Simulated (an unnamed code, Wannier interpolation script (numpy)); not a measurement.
**1T ZrS2 monolayer: topological class of the filled bands**

Do the filled bands of 1T ZrS2 monolayer carry a topological index?

Main program and level: unnamed code; PBE, plane waves, spinors with spin–orbit coupling.

### 1. The starting structure

The cell holds 3 atoms: 1 Zr and 2 S. Its edges and angles: a = 3.842 Å, b = 3.842 Å, c = 16.230 Å, α = 90.0°, β = 90.0°, γ = 120.0°. own sheet built from covalent radii, 13 A of vacuum; start for a relaxation. Vacuum lies along c.

 

### 2. Coarse relaxation

The built sheet is only a guess, so atoms and in-plane cell are relaxed first, cheaply: no spin–orbit coupling and a coarse mesh. The height of the cell is held.

Input file input.yaml:

```yaml
crystal:
  lattice:
    - [3.8416, 0.0, 0.0]
    - [-1.9208, 3.326923, 0.0]
    - [0.0, 0.0, 16.23]
  atoms:
    - { symbol: Zr, position: [0.0, 0.0, 0.5] }
    - { symbol: S, position: [0.33333333, 0.66666667, 0.5995455] }
    - { symbol: S, position: [0.66666667, 0.33333333, 0.4004545] }
kpoints:
  mp_grid: { grid: [5, 5, 1] }
scf:
  occupations: { method: fermi_dirac, width: 0.05 }
  max_iter: 100
hamiltonian:
  xc: pbe
relax:
  adjacent_minimum: "off"
  f_tol: 0.05
  max_steps: 40
  cell: { fix: [c, alpha, beta] }
```

On the command line:

```console
> dft run input.yaml --threads 4 --pin off --max-ram 10240MiB --backend cpu --events-out ev --progress --plain --runs-dir out
```

Numbers of over 12 decimals in the logs are rounded to 6 here.

The program printed:

```text
Engine: dft, x86_64-unknown-linux-gnu
Pseudopotentials: kind: paw
Pseudopotential: Zr, paw, valence charge 12, recommended cutoff 420 eV (normal), Zr.paw
Pseudopotential: S, paw, valence charge 6, recommended cutoff 420 eV (normal), S.paw
Functional definition: PBE
  parameter kappa = 0.804
  parameter beta = 0.066725
  exchange = pbe_x(kappa = kappa, mu = beta*pi^2/3)
[...]
F+E_penalty+E_count = -5992.62073796 eV   max|allowed force component| = 1.359e-2 eV/Å   (the final SCF, on the basis selected at the relaxed cell)
  cell:  # Å, volume = 191.6911 Å³
    - [3.692975, 0.0, 0]
    - [-1.846488, 3.198210, 0]
    - [0, 0, 16.23]
  atoms:
    - { symbol: Zr, position: [0, 0, 0.5] }
    - { symbol: S, position: [0.333333, 0.666667, 0.588989] }
    - { symbol: S, position: [0.666667, 0.333333, 0.411011] }
[key lines of the parts left out:]
SCF converged after 6 iterations
Free energy (F): -5992.620738 eV
Fermi energy:    -1.102601 eV
P = ⅓ Tr σ = -0.0210 GPa (-0.210 kbar)
```

Run time: 2.8 s. Hardware: 4 threads of Intel Xeon Platinum 8488C (Sapphire Rapids), shared host; peak memory 0.51 GiB; 6.3 s of CPU time.

Relaxation path:

```csv
step,energy less that of the first step (eV),largest force component (eV/Å),pressure (GPa),volume (Å³)
1,0.0000,2.0578,-4.54,207.43
2,-0.5759,0.2155,-1.23,201.78
3,-0.6204,0.1715,0.31,191.73
4,-0.6230,0.0139,-0.02,191.69
5*,-0.6226,0.0136,-0.02,191.69
```

Relaxation steps marked * repeat the geometry before them on a plane-wave basis chosen anew for their cell, so energy and pressure can jump there.

Forces are held to the 12 operations that the run works with; a distortion that breaks them can't arise in this run.

```csv
cell as run,before,after,change
a (Å),3.842,3.693,-3.9 %
b (Å),3.842,3.693,-3.9 %
```

The atoms that moved most (Å, along periodic axes as changes of fractional coordinates times the final cell, across vacuum about the mean position):

```csv
atom,dx,dy,dz,length
S2,0.000,0.000,-0.171,0.171
S3,0.000,0.000,0.171,0.171
```

The relaxed structure:

```cif
data_structure
_symmetry_space_group_name_H-M 'P 1'
_symmetry_Int_Tables_number 1
_cell_length_a 3.6930
_cell_length_b 3.6930
_cell_length_c 16.2300
_cell_angle_alpha 90.000
_cell_angle_beta 90.000
_cell_angle_gamma 120.000
_cell_volume 191.69
loop_
_atom_site_label
_atom_site_type_symbol
_atom_site_fract_x
_atom_site_fract_y
_atom_site_fract_z
_atom_site_occupancy
Zr1 Zr 0.00000 0.00000 0.50000 1
S2 S 0.33333 0.66667 0.58899 1
S3 S 0.66667 0.33333 0.41101 1
```

### 3. Relaxation

A finer mesh and a tighter force limit carry the relaxation on; a new start also renews the basis for the changed cell.

Input file input.yaml:

```yaml
crystal:
  lattice:
    - [3.6929751809, 0.0, 0.0]
    - [-1.8464875904, 3.1982103222, 0.0]
    - [0.0, 0.0, 16.23]
  atoms:
    - { symbol: Zr, position: [0.0, 0.0, 0.5] }
    - { symbol: S, position: [0.3333333333, 0.6666666667, 0.5889888997] }
    - { symbol: S, position: [0.6666666667, 0.3333333333, 0.4110111003] }
kpoints:
  mp_grid: { grid: [8, 8, 1] }
scf:
  occupations: { method: fermi_dirac, width: 0.05 }
  max_iter: 100
hamiltonian:
  xc: pbe
relax:
  adjacent_minimum: "off"
  f_tol: 0.01
  max_steps: 60
  cell: { fix: [c, alpha, beta] }
```

The program printed:

```text
[...]
Crystal: 3 atoms, lattice volume = 191.691 Å³
Basis set: ecut = 420 eV, 3739 PW (Γ), exchange–correlation on 50×50×240 points (8 copies of the dense FFT grid, shifted against one another)
Bands: 16, of which v1, the nominal top of the filled ones, is band 12 counted from 1 (11 counted from 0)
Symmetry: 12 space group operations
[...]
k-points: 10 of 64
[...]
-0.000000      -0.000000      -0.000072
  P = ⅓ Tr σ = -0.0001 GPa (-0.001 kbar)
--- Relaxed structure (4 steps of the walk, 4 accepted, 1 SCFs on fresh bases) ---
[...]
cell:  # Å, volume = 190.9666 Å³
    - [3.685989, -2.881304247735409e-11, 0]
    - [-1.842995, 3.192160, 0]
    - [0, 0, 16.23]
  atoms:
    - { symbol: Zr, position: [0, 0, 0.5] }
    - { symbol: S, position: [0.333333, 0.666667, 0.589192] }
    - { symbol: S, position: [0.666667, 0.333333, 0.410808] }
[key lines of the parts left out:]
SCF converged after 5 iterations
Free energy (F): -5992.644031 eV
Fermi energy:    -1.108355 eV
```

Wall time 2.3 s (4 threads); peak memory 0.51 GiB; 7.4 s of CPU time.

The steps of the relaxation:

```csv
step,energy less that of the first step (eV),largest force component (eV/Å),pressure (GPa),volume (Å³)
1,0.0000,0.0000,-0.07,191.69
2,-0.0002,0.0158,0.00,190.70
3,-0.0002,0.0140,0.03,190.92
4,-0.0003,0.0000,0.00,190.97
5*,-0.0002,0.0000,0.00,190.97
```

Relaxation steps marked * repeat the geometry before them on a plane-wave basis chosen anew for their cell, so energy and pressure can jump there.

The run keeps the 12 symmetry operations that it works with, so distortions that break them were not tested.

```csv
cell as run,before,after,change
a (Å),3.693,3.686,-0.2 %
b (Å),3.693,3.686,-0.2 %
```

The relaxed structure:

```xyz
3
Lattice="3.6860 0.0000 0.0000 -1.8430 3.1922 0.0000 0.0000 0.0000 16.2300" Properties=species:S:1:pos:R:3
Zr    0.0000    0.0000    8.1150
S     0.0000    2.1281    9.5626
S     1.8430    1.0641    6.6674
```

### 4. The state with spin–orbit coupling, the unnamed code

Spin–orbit coupling can change the order of the bands, so the run uses two-component states.

Input file input.yaml:

```yaml
crystal:
  lattice:
    - [3.6859894396, 0.0, 0.0]
    - [-1.8429947198, 3.1921604928, 0.0]
    - [0.0, 0.0, 16.23]
  atoms:
    - { symbol: Zr, position: [0.0, 0.0, 0.5] }
    - { symbol: S, position: [0.3333333333, 0.6666666667, 0.5891916355] }
    - { symbol: S, position: [0.6666666667, 0.3333333333, 0.4108083645] }
kpoints:
  mp_grid: { grid: [7, 7, 1] }
  band_path:
    path:
      - [0.0, 0.0, 0.0]
      - [0.5, 0.0, 0.0]
      - [0.3333333333, 0.3333333333, 0.0]
      - [0.0, 0.0, 0.0]
    npoints: 15
scf:
  occupations: { method: fermi_dirac, width: 0.05 }
  n_extra_bands: 14
  max_iter: 120
hamiltonian:
  xc: pbe
magnetization:
  noncollinear: true
  spin_orbit: true
output:
  write_bands: true
  eigenvalues: true
checkpoint:
  write: ck
```

The program printed:

```text
[...]
non-collinear run that drives no moment, with spin-orbit: no starting moment large enough to seed its density (crystal.atoms[].spin), no starting occupations that ask for one, no magnetisation constraint and no magnetic field, so the semilocal B_xc is pinned to zero
Crystal: 3 atoms, lattice volume = 190.967 Å³
Basis set: ecut = 420 eV, 3715 PW (Γ)
[...]
k-point 0: bands = [... 20 lower, -1.7322, -1.7322, -1.6501, -1.6501, -0.0051, -0.0051, -0.0008, -0.0008, ... 10 higher]
  k-point 1: bands = [... 20 lower, -2.1702, -2.1702, -2.1011, -2.1011, 0.0542, 0.0542, 0.5737, 0.5737, ... 10 higher]
  k-point 2: bands = [... 20 lower, -2.5993, -2.5993, -2.2115, -2.2115, -0.2301, -0.2301, 1.2840, 1.2840, ... 10 higher]
  k-point 7: bands = [... 20 lower, -3.4886, -3.4886, -2.9826, -2.9826, 0.6379, 0.6379, 1.2719, 1.2719, ... 10 higher]
[key lines of the parts left out:]
SCF converged after 9 iterations
Magnetization: |M| = 0.0000 μB,  M = (+0.0000, +0.0000, +0.0000) μB
Free energy (F): -5993.508563 eV
Fermi energy:    -1.093315 eV
```

Elapsed: 8.3 s, on 4 threads; peak memory 0.89 GiB; 31 s of CPU time.

Numbers from this step:

```yaml
fermi_energy: -1.093 eV
gap_the_smaller_of_mesh_and_path: 1.16 eV
```

The run, held to time reversal, converged; its Fermi energy lies at -1.09 eV on this program's zero.

### 5. Topological invariants

The run restarts from the converged density, follows the filled states over planes of the zone, and reads parities where the symmetry of the state allows it.

input.yaml, the sections that differ from step 4:

```yaml
kpoints:
  mp_grid: { grid: [7, 7, 1] }
checkpoint:
  read: ck
output:
  topological_invariants: true
# crystal, scf, hamiltonian, magnetization: as in step 4
```

The program printed:

```text
[...]
Crystal: 3 atoms, lattice volume = 190.967 Å³
Basis set: ecut = 420 eV, 3715 PW (Γ)
Bands: 38, of which v1, the nominal top of the filled ones, is band 24 counted from 1 (23 counted from 0)
Symmetry: 12 space group operations + 12 with time reversal
[...]
k-points: 8 of 49
[...]
--- Topological invariants of the lowest 24 bands, as many as the electrons (of this functional, at the state reached) ---
  two sampled axes: the sheet's index is ν = 0
  bands 24 and 25 are separated throughout the plane, as estimated from the states at the SCF's k-points
  smallest direct gap kept (no minimum is searched for): 1.6451 eV, known to 1.0e-4 eV, at k = (0.0000, 0.0000, 0.0000) in reciprocal vectors
  plane       ν
  k3 = 0      0
[key lines of the parts left out:]
Converged-ψ floor refinement (derivative, response, wavefunction or occupation consumer): ⟨swp⟩=7.4  Hψ=1259  notcnv=0
SCF converged after 3 iterations
Magnetization: |M| = 0.0000 μB,  M = (+0.0000, +0.0000, +0.0000) μB
Free energy (F): -5993.508563 eV
Fermi energy:    -1.093316 eV
```

Run time: 9.4 s. Hardware: 4 threads; peak memory 0.92 GiB; 32 s of CPU time.

Planes of the zone:

```csv
normal,place,result
b3,centre,ν = 0
```

Odd-parity filled bands at the time-reversal-invariant points:

```csv
k,odd bands
"(0.0, 0.0, 0.0)",14
"(0.0, 0.5, 0.0)",14
"(0.5, 0.0, 0.0)",14
"(0.5, 0.5, 0.0)",14
```

The Z₂ index is 0: no edge states are protected by time reversal.

### 6. What came out

| Quantity | Value |
| --- | --- |
| direct gap between filled and empty bands | open |
| Z₂ index of the sheet | 0 |

What this shows: The Z₂ index is 0: no edge states are protected by time reversal.

[Logs and program files are shortened in this print: banners, set-up blocks, solver, clock and traceback lines can be left out without a mark of their own.]

[Logs are printed without paths, hosts, clocks, repeated set-up lines and the standing remarks that a program may print on its own settings, such as how far it seeks lower states.]

[Hosts, paths, dates, database ids (printed as entryN), source tags and the programs' standing remarks are cut or masked in the printed files.]

[Where a cell is said to come from a database of computed structures, the database is the Materials Project.]

[Lattice constants of own cells that a recipe calls measured were typed without a cited source.]
